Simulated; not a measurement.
# Photoemission of Ca on graphene in every 14 sites, part 3 of 4

Wanted: the XPS lines and the band structure of Ca on graphene in every 14 sites.

DFT, PBE, plane-wave PAW, default files, scalar-relativistic.

So far, gap on the k-mesh (eV): step 3 (relaxation) 0.0868.

## (4) Bands, DOS and potential

The main run: bands along the zone's path, the projected DOS and the planar potential. The cell holds 7 small cells, so the bands are unfolded.

input.yaml reads:

```yaml
crystal:
  lattice:
    - [6.1675, 2.1364846711, 0.0]
    - [-4.934, 4.2729693423, 0.0]
    - [0.0, 0.0, 16.2542118492]
  atoms:
    - { symbol: Ca, position: [0.28647079, 0.8581395128, 0.572677147], spin: 0.3 }
    - { symbol: C, position: [0.0950501096, 0.6189976463, 0.4327690823], spin: 0.3 }
    - { symbol: C, position: [0.9053121835, 0.3816255355, 0.4331575738], spin: 0.3 }
    - { symbol: C, position: [0.3344132648, 0.6669279864, 0.4327570286], spin: 0.3 }
    - { symbol: C, position: [0.6676448976, 0.335067986, 0.4331561722] }
    - { symbol: C, position: [0.9531346615, 0.1916749359, 0.4327792705] }
    - { symbol: C, position: [0.5258134002, 0.9062619372, 0.4327499769] }
    - { symbol: C, position: [0.3820453039, 0.4771834155, 0.4331491464] }
    - { symbol: C, position: [0.4779024048, 0.09768635, 0.4327761515], spin: 0.3 }
    - { symbol: C, position: [0.2385471276, 0.0497679337, 0.4327635091], spin: 0.3 }
    - { symbol: C, position: [0.8097603026, 0.762790702, 0.4331340278], spin: 0.3 }
    - { symbol: C, position: [0.7632082616, 0.9539124493, 0.4331273624], spin: 0.3 }
    - { symbol: C, position: [0.0471391727, 0.81042933, 0.4327516668], spin: 0.3 }
    - { symbol: C, position: [0.6198172538, 0.525014291, 0.432788041], spin: 0.3 }
    - { symbol: C, position: [0.1909164039, 0.2395072235, 0.4331488196], spin: 0.3 }
magnetization:
  spin_polarized: true
kpoints:
  mp_grid: { grid: [12, 12, 1] }
scf:
  occupations: { method: fermi_dirac, width: 0.03 }
  n_extra_bands: 13
hamiltonian:
  xc: pbe
  pseudopotentials: { kind: paw }
output:
  forces: true
  write_potential: true
  volumetric_format: []
  efg: { contact_densities: true }
  dos:
    projected: true
    de: 0.05
    e_range: [-30, 12]
    method: { smearing: { sigma: 0.15, scheme: gaussian } }
  eigenstates:
    kpoints:
      - [0.33333333, 0.33333333, 0.0]
      - [0.25, 0.3125, 0.0]
      - [0.16666667, 0.29166667, 0.0]
      - [0.08333333, 0.27083333, 0.0]
      - [0.0, 0.25, 0.0]
      - [-0.08333333, 0.22916667, 0.0]
      # [... 30 more points ...]
      - [0.375, 0.125, 0.0]
      - [0.35416667, 0.22916667, 0.0]
    e_range: [-10.0, 5.0]
    unfold: { supercell_matrix: [[3, 1, 0], [-1, 2, 0], [0, 0, 1]] }
efield:
  axis: 3
  dipole_correction: true
```

Command:

```sh
$ dft run input.yaml --threads 8 --pin off --max-ram 12288MiB --backend cpu --events-out ev --progress --plain --runs-dir out
```

Numbers of over 12 decimals in the logs are rounded to 6 here.

The program printed:

```text
[...]
Crystal: 15 atoms, lattice volume = 599.698 Å³
Basis set: ecut = 420 eV, 11695 PW (Γ), exchange–correlation on 90×90×240 points (8 copies of the dense FFT grid, shifted against one another)
Bands: 46, of which v1, the nominal top of the filled ones, is band 33 counted from 1 (32 counted from 0)
Symmetry: 1 space group operations
k-points: 74 of 144 (time reversal used)
[...]
Starting moments: Σ|m| = 3.3 μB on 11 of 15 sites
[...]
SCF iter   1: F=—  HF=-5340.721487 eV  |F-HF|=—  |Δ(HF+E_count)|=         —  Δρ=3.51e-2 (↑2.74e-2 ↓3.51e-2)  dr2=3.42e1  dr2_m=3.13e-1  M=0.610 μB ∫|m|=0.675 μB  β_m=0.30  ethr=3.10e-3  p=-0.000 e·Å  D=-6.72e-8 V/Å  ΔV_dip=0.00 eV  dr2_dipole=2.20e0  V_vac-E_F(+/−)=6.87/6.87 eV  ⟨swp⟩=15.6  Hψ=51671  notcnv=0  defer=44
[...]
SCF iter  47: F=-5328.720133 eV  HF=-5328.720133 eV  |F-HF|=1.44e-9  |Δ(HF+E_count)|=   2.13e-8  Δρ=1.27e-7 (↑1.27e-7 ↓1.16e-7)  dr2=8.01e-10  dr2_m=1.86e-11  M=0.170 μB ∫|m|=0.171 μB  ethr=1.00e-12  p=0.074 e·Å  D=2.22e-2 V/Å  ΔV_dip=-0.36 eV  dr2_dipole=2.62e-10  V_vac-E_F(+/−)=3.09/3.45 eV  ⟨swp⟩=12.0  Hψ=43866  notcnv=0
[...]
SCF 1 converged in 47 iterations: F = -5328.720133 eV  dr2 = 8.01e-10
[...]
at 10 of the mixer's solves, the last at iteration 40, it left a direction of its history that read negative out of its fit and stepped the other way along it
[...]
efield: sawtooth ramp at fractional position 0.9527 (kept from the solve that this one continues, or follows in the run), width 0.1000; the density the first Hamiltonian is built on has a dipole p = 0.074 e·Å; the dipole correction subtracts the counter field D = 2.22e-2 V/Å, which shifts the + side's vacuum level by -0.36 eV against the − side's; the planar-averaged density in the ramp window peaks in size at 3.7e-5 e/Å³
SCF converged after 47 iterations
Magnetization: 0.1695 μB (33.0848 up, 32.9152 down)
Absolute magnetization: 0.1711 μB (∫|ρ↑−ρ↓|, with the PAW one-centre terms)
[...]
Per-site moments (μB) at R_I (Å): [(0.014056, 1.108275), (0.000250636, 0.585614), (-1.899372920017883e-5, 0.585614), (0.000249857, 0.585628), (-1.8861756351381568e-5, 0.585635), (0.000218325, 0.586467), (0.000253877, 0.585659), (-1.9646274402139264e-5, 0.585628), (0.000250447, 0.585635), (0.000249513, 0.585611), (-2.005856729613873e-5, 0.585628), (-1.9848231308874646e-5, 0.585659), (0.000253742, 0.585628), (0.000218375, 0.586497), (-1.9646352637771964e-5, 0.585611)]
Free energy (F): -5328.720133 eV
[...]
Internal energy: -5328.707830 eV  (E = F + TS)
E sigma→0 (E₀):  -5328.713981 eV
Entropy (-TS):   -0.012303 eV (-0.820 meV/atom)
Fermi energy:    -0.230478 eV
Dipole field:    D = 0.022217 V/Å  (p = 0.073631 e·Å, saw-weighted, corrected)
Work function:   Φ+ = 3.0855 eV   Φ− = 3.4474 eV
[...]
--- Forces (eV/Å), atoms counted from 1 ---
  atom   1  Ca    -0.00068298     0.00060973    -0.06437920
  atom   2  C      0.00146957     0.01093775     0.00763517
  atom   3  C     -0.00753766    -0.01725601     0.00030400
  atom   4  C     -0.00958689     0.00038237     0.00849926
  atom   5  C      0.00735539     0.01576630     0.00203307
  atom   6  C      0.00172514     0.00282450     0.00225552
  atom   7  C     -0.00469977    -0.00149056     0.00941543
  atom   8  C      0.00971500    -0.01622301     0.00154259
  atom   9  C     -0.00214892    -0.00816876     0.00738229
  atom  10  C      0.00979610    -0.00214724     0.00926432
  atom  11  C     -0.01860131    -0.00091816     0.00144962
  atom  12  C      0.01746817    -0.00211149     0.00262288
  atom  13  C      0.00669792     0.00254205     0.00987378
  atom  14  C     -0.00006802    -0.00054882     0.00114638
  atom  15  C     -0.01090166     0.01580144     0.00101959
  max |Σ_I F_I| component: 6.47e-5 eV/Å
[...]
atom   1  Ca V_zz =    -2.792067   η = 0.0012   by run symmetry: allowed
            electrostatic potential = -2202.684893 V   contact ρ = 41257.008668 e/Å³   contact ρ_s (e/Å³): all electrons +1.304834, valence +1.303206
  atom   2  C  V_zz =    +1.637897   η = 0.1794   by run symmetry: allowed
[...]
atom   3  C  V_zz =    +2.092825   η = 0.0610   by run symmetry: allowed
[...]
atom   4  C  V_zz =    +1.638882   η = 0.1789   by run symmetry: allowed
[...]
atom   5  C  V_zz =    +2.092875   η = 0.0612   by run symmetry: allowed
[...]
atom   6  C  V_zz =    +1.948195   η = 0.0005   by run symmetry: allowed
[...]
atom   7  C  V_zz =    +1.640180   η = 0.1779   by run symmetry: allowed
[...]
atom   8  C  V_zz =    +2.092322   η = 0.0612   by run symmetry: allowed
[...]
atom   9  C  V_zz =    +1.639275   η = 0.1787   by run symmetry: allowed
[...]
atom  10  C  V_zz =    +1.641092   η = 0.1788   by run symmetry: allowed
[...]
atom  11  C  V_zz =    +2.092744   η = 0.0610   by run symmetry: allowed
[...]
atom  12  C  V_zz =    +2.092826   η = 0.0617   by run symmetry: allowed
[...]
atom  13  C  V_zz =    +1.640906   η = 0.1785   by run symmetry: allowed
[...]
atom  14  C  V_zz =    +1.948219   η = 0.0002   by run symmetry: allowed
[...]
atom  15  C  V_zz =    +2.092236   η = 0.0608   by run symmetry: allowed
[...]
--- Band table (eV; the first three rows and the last of 148) ---
  k-point 0 ↑: bands = [... 29 lower, -4.9413, -4.2014, -4.2003, -0.8185, 1.0246, 1.0250, 1.0535, 1.4278, ... 9 higher]
  k-point 1 ↑: bands = [... 29 lower, -4.5240, -4.2987, -4.2518, -0.7894, 0.9305, 0.9842, 1.0506, 1.3943, ... 9 higher]
  k-point 2 ↑: bands = [... 29 lower, -4.5278, -4.4040, -3.9832, -0.7033, 0.6266, 0.8418, 1.0404, 1.3110, ... 9 higher]
  k-point 73 ↓: bands = [... 29 lower, -3.7544, -3.1199, -2.8831, -0.2449, 0.0273, 0.0315, 0.0663, 0.8496, ... 9 higher]
```

The job ended after 13 min (8 threads of Arm Neoverse N1, shared host; peak memory 3.4 GiB).

Numbers from this step:

| Property | Result |
| --- | --- |
| free energy | -5328.7201 eV |
| energy at zero smearing | -5328.7140 eV |
| smearing term TS | 0.01230 eV |
| Fermi energy | -0.2305 eV |
| magnetization | 0.1695 μB |
| absolute magnetization | 0.1711 μB |
| share of occupied states in no projected shell | 0.0096 of the occupied states in the window |
| DOS at the Fermi level | 4.476 states/eV/cell |

A(k,E), total, spin up over k along the path and E. Zero: Fermi level.

Ten even steps from '_' (0.0 eV⁻¹) to '@' (2.7 eV⁻¹), each cell a mean:
```
....__..--__....__..##%%@@@@##--..::::__..::______________..
......--..........__................__....::::::............
__..........::........................::..................__
......::......----....::----......--::....::..____..______..
____--__________________________..__________--::::....______
__::..__________..==::______..==::..__________::::--==--..__
..::________________..==++==--__________________________==..
@@________________________________________________________@@
..::____________________________________________________--..
__::..______________________________________________..++::__
____--____________________________________________----______
______::________________..__________________--++**::________
______::____________::@@%%@@++____________--::______________
________--________::##..____==++..______..::________________
________..::____::==..________..==--____==__________________
__________--....::::__________--..----==____________________
____________++----..____________==__++**..__________________
____________--**==________________==--__====++--____________
__________....==++..____________==**__________..==..________
__________::....__--==..____--==..::::____________--________
________::..--________--==--..______________________::______
______..==--..______________________::..____________::______
```
Columns: k along the path (Å⁻¹) from 0 to 4.02; rows upwards: E (eV) from -9.7 to 3.12.

A(k,E), total, spin dn over k along the path and E. Zero: Fermi level.

Ten even steps from '0' (0.0 eV⁻¹) to '9' (2.8 eV⁻¹), each cell a mean:
```
100130110158996312101200000001
111311111111011111111222211111
011111221111111211332111111100
001210122111221113101210000000
003000001100000021000032211000
021000000332013310000001233310
120000000002431000000000000041
800000000000000000000000000008
120000000000000000000000000031
021000000000000000000000000520
003000000000000000000000033000
000200000000100000000035520000
000200000029895000000320000000
000030000271003510001200000000
000011002310000142004000000000
000003112200000313340000000000
000000433100000040561000000000
000000353000000004204443000000
000001135100000045000001410000
000002110341003411200000030000
000021300003431000000000002000
000133100000000000210000002000
```
Columns: k along the path (Å⁻¹) from 0 to 4.02; rows upwards: E (eV) from -9.7 to 3.12.

Peaks of A(k,E) at the labelled points: for each region the eleven nearest the zero at most, each over 6 % of that point's highest, less those above the energy where the solved bands run out; weight and spread sum the levels within three half widths or 0.3 eV, so near peaks share levels. Peaks of the spectral function:

| point | weight on | E (eV) | A (1/eV) | weight near the peak | rms spread of levels (eV) |
| --- | --- | --- | --- | --- | --- |
| K | total | -1.22 | 23.79 | 3.814 | 0.002 |
| K | total | 0.78 | 1.496 | 0.334 | 0.118 |
| K | total | 2.3 | 2.635 | 0.467 | 0.019 |
| K | total | 2.9 | 2.658 | 0.448 | 0.013 |
| Γ | total | -8.74 | 12.36 | 1.971 | 0.001 |
| Γ | total | -3.98 | 24.49 | 3.996 | 0.001 |
| Γ | total | -0.58 | 6.341 | 1.785 | 0.066 |
| Γ | total | -0.46 | 6.402 | 1.785 | 0.066 |
| Γ | total | 1.28 | 5.371 | 1.239 | 0.044 |
| Γ | total | 1.36 | 4.404 | 1.354 | 0.105 |
| Γ | total | 2.76 | 12.68 | 3.352 | 0.049 |
| Γ | total | 2.8 | 12.36 | 3.352 | 0.049 |
| M | total | -7.36 | 12.36 | 1.977 | 0 |
| M | total | -3.52 | 12.13 | 1.923 | 0.001 |
| M | total | 0.26 | 10.73 | 1.841 | 0.051 |
| M | total | 1.44 | 0.798 | 0.172 | 0.038 |
| M | total | 1.48 | 0.81 | 0.172 | 0.038 |
| M | total | 1.92 | 1.979 | 1.04 | 0.134 |
| M | total | 2.16 | 3.704 | 0.952 | 0.118 |
| M | total | 2.62 | 1.535 | 0.241 | 0.011 |

The DOS has structure finer than the step of the table below, so its rows give means over 1 eV, whole bins alone (the curve runs from -26.3 to 2.88 eV). Peaks (eV: height): total -24.3: 21.0, -7.4: 8.26, 1.4: 9.38, 2.1: 8.21; C 2p -7.9: 5.98, -7.4: 7.86, 0.3: 3.68, 2.3: 2.42; C 2s -20.2: 1.91, -18.3: 1.56, -17.9: 1.52, -15.2: 1.77; Ca 3d* 1.4: 8.04, 2.0: 6.16; Ca 4s 0.2: 2.27.

* holds the states left over by the projection beside any projected weight of its own. Table of DOS by E, zero at the Fermi level; means over each step; values in states/eV/cell:

| E (eV) | total | C 2p | C 2s | Ca 3d* | Ca 4s | Ca 4p | Ca 3p |
| --- | --- | --- | --- | --- | --- | --- | --- |
| -25 | 0.602 | 0.00677 | 0.00396 | 0 | 2.7e-5 | 0 | 0.591 |
| -24 | 5.40 | 0.0460 | 0.0241 | 0 | 1.5e-4 | 0 | 5.33 |
| -23 | 0 | 0 | 0 | 0 | 0 | 0 | 0 |
| -22 | 0 | 0 | 0 | 0 | 0 | 0 | 0 |
| -21 | 0.0749 | 0.00186 | 0.0702 | 0 | 0.00118 | 7.8e-4 | 0 |
| -20 | 2.03 | 0.271 | 1.69 | 0 | 0.0205 | 0.0186 | 0 |
| -19 | 2.20 | 0.618 | 1.53 | 0 | 0.00611 | 0.0111 | 0 |
| -18 | 2.24 | 0.821 | 1.37 | 0 | 0.00233 | 0.00736 | 0 |
| -17 | 2.31 | 0.972 | 1.30 | 0 | 0.00106 | 0.00511 | 0 |
| -16 | 2.45 | 1.10 | 1.32 | 0 | 4.8e-4 | 0.00352 | 0 |
| -15 | 2.16 | 0.958 | 1.19 | 0 | 1.2e-4 | 0.00188 | 0 |
| -14 | 1.94 | 1.27 | 0.649 | 0 | 2.8e-4 | 0.00156 | 0 |
| -13 | 2.63 | 1.73 | 0.877 | 0 | 2.2e-4 | 0.00141 | 0 |
| -12 | 2.15 | 1.47 | 0.665 | 0.00822 | 1.1e-4 | 7.7e-4 | 0 |
| -11 | 2.49 | 1.95 | 0.512 | 0.0231 | 1.4e-4 | 8.1e-4 | 0 |
| -10 | 2.71 | 2.22 | 0.462 | 0.0220 | 1.2e-4 | 6.4e-4 | 0 |
| -9 | 3.46 | 3.01 | 0.403 | 0.0382 | 0.00403 | 0.00191 | 0 |
| -8 | 5.70 | 5.28 | 0.311 | 0.0788 | 0.0162 | 0.00629 | 0 |
| -7 | 6.24 | 5.98 | 0.193 | 0.0588 | 0.00719 | 0.00446 | 0 |
| -6 | 4.61 | 4.46 | 0.103 | 0.0376 | 0.00398 | 0.00367 | 0 |
| -5 | 4.06 | 3.99 | 0.0399 | 0.0317 | 0.00261 | 0.00275 | 0 |
| -4 | 3.67 | 3.62 | 0.00532 | 0.0436 | 0.00124 | 0.00254 | 0 |
| -3 | 2.11 | 2.07 | 3.6e-4 | 0.0370 | 1.9e-4 | 0.00118 | 0 |
| -2 | 0.719 | 0.698 | 8.1e-5 | 0.0201 | 2.5e-5 | 2.2e-4 | 0 |
| -1 | 0.423 | 0.282 | 0.00196 | 0.0304 | 0.108 | 1.6e-4 | 0 |
| 0 | 4.41 | 2.10 | 0.0250 | 0.667 | 1.61 | 0.00190 | 0 |
| 1 | 6.00 | 1.90 | 0.00869 | 4.02 | 0.0786 | 3.5e-4 | 0 |
| 2 | 6.87 | 1.64 | 0.00790 | 5.19 | 0.0355 | 4.7e-4 | 0 |

Simulated valence spectra by photon energy, shown to 13 eV, since a deeper line would dwarf them at some energies; the 100 % can be that line's tail at the edge; this run's widths, added to any smearing of the DOS itself: Gaussian 0.15 eV, Lorentzian 0.05 eV plus 0.08 an eV of depth. The intensity by binding energy, zero at the Fermi level; values in % of the maximum within 13 eV:

| binding energy (eV) | 21.2 eV | 100 eV | 1486.7 eV | 5414.7 eV | 8047.8 eV |
| --- | --- | --- | --- | --- | --- |
| -1.0 | 1.17 | 1.88 | 2.37 | 1.13 | 0.949 |
| -0.5 | 1.64 | 2.58 | 3.30 | 1.99 | 1.81 |
| 0.0 | 21.9 | 39.4 | 61.4 | 60.7 | 60.6 |
| 0.5 | 17.6 | 28.9 | 52.7 | 52.2 | 52.1 |
| 1.0 | 6.14 | 7.33 | 4.77 | 2.89 | 2.65 |
| 1.5 | 7.50 | 8.13 | 3.68 | 1.55 | 1.29 |
| 2.0 | 15.8 | 15.7 | 4.32 | 1.46 | 1.14 |
| 2.5 | 26.0 | 24.8 | 5.27 | 1.56 | 1.18 |
| 3.0 | 37.5 | 35.2 | 6.47 | 1.76 | 1.30 |
| 3.5 | 57.8 | 53.4 | 8.51 | 2.13 | 1.55 |
| 4.0 | 62.9 | 57.7 | 9.68 | 2.56 | 1.89 |
| 4.5 | 68.6 | 63.0 | 11.8 | 3.44 | 2.60 |
| 5.0 | 70.5 | 65.5 | 14.4 | 4.59 | 3.53 |
| 5.5 | 73.5 | 69.3 | 17.5 | 5.97 | 4.65 |
| 6.0 | 78.1 | 74.8 | 21.1 | 7.57 | 5.94 |
| 6.5 | 84.9 | 82.5 | 25.6 | 9.52 | 7.52 |
| 7.0 | 95.1 | 93.7 | 31.4 | 12.0 | 9.50 |
| 7.5 | 98.1 | 99.1 | 37.4 | 14.8 | 11.8 |
| 8.0 | 85.6 | 90.7 | 41.7 | 17.2 | 13.9 |
| 8.5 | 71.3 | 80.0 | 44.6 | 18.9 | 15.2 |
| 9.0 | 54.4 | 66.3 | 46.6 | 20.1 | 16.2 |
| 9.5 | 45.0 | 59.7 | 49.3 | 21.5 | 17.3 |
| 10.0 | 39.4 | 56.9 | 52.2 | 23.0 | 18.4 |
| 10.5 | 33.8 | 55.5 | 55.3 | 24.5 | 19.7 |
| 11.0 | 24.8 | 54.4 | 58.9 | 26.2 | 21.0 |
| 11.5 | - | 52.9 | 63.1 | 28.3 | 22.7 |
| 12.0 | - | 53.0 | 69.1 | 31.1 | 25.0 |
| 12.5 | - | 55.6 | 76.4 | 34.5 | 27.8 |

Maxima picked by a test of local sharpness, so broad peaks and shoulders can be missing; peaks within 0.45 eV of a curve's cut are left out. Valence peaks, by row:

| photon energy (eV) | binding energy (eV) | height (% of the maximum within 13 eV) | main shell | its share (%) |
| --- | --- | --- | --- | --- |
| 21.2 | 7.35 | 100 | C 2p | 97.84 |
| 21.2 | 0.15 | 33.55 | C 2p | 75.14 |
| 100 | 24.35 | 116.8 | Ca 3p | 96.66 |
| 100 | 15.75 | 67.32 | C 2s | 74.41 |
| 100 | 13.2 | 59.13 | C 2s | 58.56 |
| 100 | 7.4 | 100 | C 2p | 84.02 |
| 100 | 0.15 | 60.32 | Ca 3d* | 42.63 |
| 1487 | 24.35 | 575.5 | Ca 3p | 98.8 |
| 1487 | 19.2 | 136.4 | C 2s | 83.69 |
| 1487 | 13.3 | 84.72 | C 2s | 91.97 |
| 1487 | 0.15 | 100 | Ca 4s | 91.13 |
| 5415 | 24.35 | 158.1 | Ca 3p | 97.95 |
| 5415 | 13.3 | 38.32 | C 2s | 95.98 |
| 5415 | 0.15 | 100 | Ca 4s | 97.69 |
| 8048 | 24.35 | 101.4 | Ca 3p | 97.4 |
| 8048 | 13.3 | 30.86 | C 2s | 96.85 |
| 8048 | 0.15 | 100 | Ca 4s | 98.29 |

From the Fermi level. The planar mean, electrostatic potential by z:

| z (Å) | planar mean, electrostatic potential (eV) |
| --- | --- |
| 0.0 | 3.26 |
| 0.5 | 3.37 |
| 1.0 | 3.45 |
| 1.5 | 3.45 |
| 2.0 | 3.45 |
| 2.5 | 3.45 |
| 3.0 | 3.45 |
| 3.5 | 3.45 |
| 4.0 | 3.44 |
| 4.5 | 3.43 |
| 5.0 | 3.38 |
| 5.5 | 3.07 |
| 6.0 | 1.32 |
| 6.5 | -8.83 |
| 7.0 | -28.6 |
| 7.5 | -12.7 |
| 8.0 | -0.0614 |
| 8.5 | 0.619 |
| 9.0 | -1.54 |
| 9.5 | -2.02 |
| 10.0 | 0.0650 |
| 10.5 | 1.58 |
| 11.0 | 2.33 |
| 11.5 | 2.73 |
| 12.0 | 2.92 |
| 12.5 | 3.02 |
| 13.0 | 3.06 |
| 13.5 | 3.07 |
| 14.0 | 3.08 |
| 14.5 | 3.08 |
| 15.0 | 3.09 |
| 15.5 | 3.10 |
| 16.0 | 3.20 |

The intensity has structure finer than the step of the table below, so its rows give means over 1 eV, whole bins alone (the curve runs from -26.3 to 1.38 eV). Peaks (eV: height): C K -7.3: 100.0, -0.2: 19.1; C K, E along x -7.3: 105; C K, E along y -7.3: 105; C K, E along z -3.6: 153, -0.2: 52.8.

Shapes are the site's partial DOS without matrix elements, which overweights lines from ligand s bands. Intensity against emission energy less the core level's binding energy, zero at the Fermi level; means over each step; values in % of the unpolarised maximum:

| emission energy less the core level's binding energy (eV) | C K | C K, E along x | C K, E along y | C K, E along z |
| --- | --- | --- | --- | --- |
| -25 | 0.895 | 1.09 | 1.09 | 0.498 |
| -24 | 1.11 | 1.38 | 1.38 | 0.577 |
| -23 | 1.27 | 1.70 | 1.70 | 0.399 |
| -22 | 1.75 | 2.46 | 2.46 | 0.326 |
| -21 | 3.03 | 4.39 | 4.39 | 0.328 |
| -20 | 6.09 | 8.96 | 8.96 | 0.362 |
| -19 | 10.1 | 14.9 | 14.9 | 0.416 |
| -18 | 13.5 | 20.1 | 20.1 | 0.487 |
| -17 | 16.3 | 24.2 | 24.2 | 0.579 |
| -16 | 18.6 | 27.5 | 27.5 | 0.705 |
| -15 | 19.4 | 28.6 | 28.6 | 0.873 |
| -14 | 23.5 | 34.7 | 34.7 | 1.12 |
| -13 | 28.3 | 41.8 | 41.8 | 1.52 |
| -12 | 29.4 | 43.0 | 43.0 | 2.20 |
| -11 | 35.2 | 51.0 | 51.0 | 3.62 |
| -10 | 42.4 | 59.7 | 59.7 | 7.87 |
| -9 | 57.9 | 70.7 | 70.7 | 32.4 |
| -8 | 86.6 | 91.2 | 91.2 | 77.6 |
| -7 | 95.7 | 96.6 | 96.6 | 93.9 |
| -6 | 81.3 | 70.4 | 70.4 | 103 |
| -5 | 73.2 | 52.8 | 52.8 | 114 |
| -4 | 64.9 | 27.1 | 27.1 | 140 |
| -3 | 40.8 | 5.70 | 5.69 | 111 |
| -2 | 17.1 | 2.80 | 2.80 | 45.8 |
| -1 | 9.46 | 1.88 | 1.88 | 24.6 |
| 0 | 12.3 | 1.44 | 1.44 | 32.9 |

(Continued in part 4 of 4.)

[Logs are printed without paths, hosts, clocks, repeated set-up lines and the standing remarks that a program may print on its own settings, such as how far it seeks lower states.]

[Hosts, paths, dates, database ids (printed as entryN), source tags and the programs' standing remarks are cut or masked in the printed files.]

[Maps of the electrostatic potential energy from the program leave out the sawtooth potential of an applied field or a dipole correction, so their vacuum need not be flat; work functions include it.]
